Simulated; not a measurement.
## Sn(100)/C(100) interface (94 atoms): a reference run and its variants

The cell holds 94 atoms: 16 Sn and 78 C. Cell: a = 9.094 Å, b = 9.094 Å, c = 23.441 Å, α = 90.0°, β = 90.0°, γ = 90.0°. It derives from Sn and C. Diamond-structure Sn(100), 2 repeat layers, 4 surface cells, strained -0.90 and -0.90 %; diamond-structure C(100), 3 layers, 13 cells, -0.00 and -0.00 %; outer planes 2.08 Å apart, 12 Å of vacuum above; not relaxed, displaced by a Gaussian of 0.02 Å. Regions: Sn, 16 atoms (16 Sn); C, 78 atoms (78 C). Vacuum lies along c.

Geometry: as built.

Reference run: Kohn-Sham DFT, PBE, PAW (set soft_2), plane waves, cutoff 420 eV, k-mesh 2×2×1, gaussian smearing of 0.05 eV.

- r.m.s. force component: 1.161 eV/Å
- spacing of highest filled and lowest empty level: 0.0164 eV
- SCF cycles: 15
- time: 6.7 min on 4 threads of Arm Neoverse V2, shared host

Variants, in no order:
A. r2SCAN+rVV10 (500 eV)
B. Γ point alone
C. support functions medium
D. cutoff 200 eV

**Question.** Rank the variants by how far their forces lie from the reference's, least first.

C, A, B, D.

| variant | Δ force, r.m.s. (meV/Å) | share of r.m.s. force (%) |
| --- | --- | --- |
| C. support functions medium | 0.625 | 0.0538 |
| A. r2SCAN+rVV10 (500 eV) | 46.2 | 3.98 |
| B. Γ point alone | 118 | 10.2 |
| D. cutoff 200 eV | 573 | 49.4 |

The slab bears a dipole and has periodic images along its normal, so a spurious field crosses the vacuum.

[Hosts, paths, dates, database ids (printed as entryN), source tags and the programs' standing remarks are cut or masked in the printed files.]
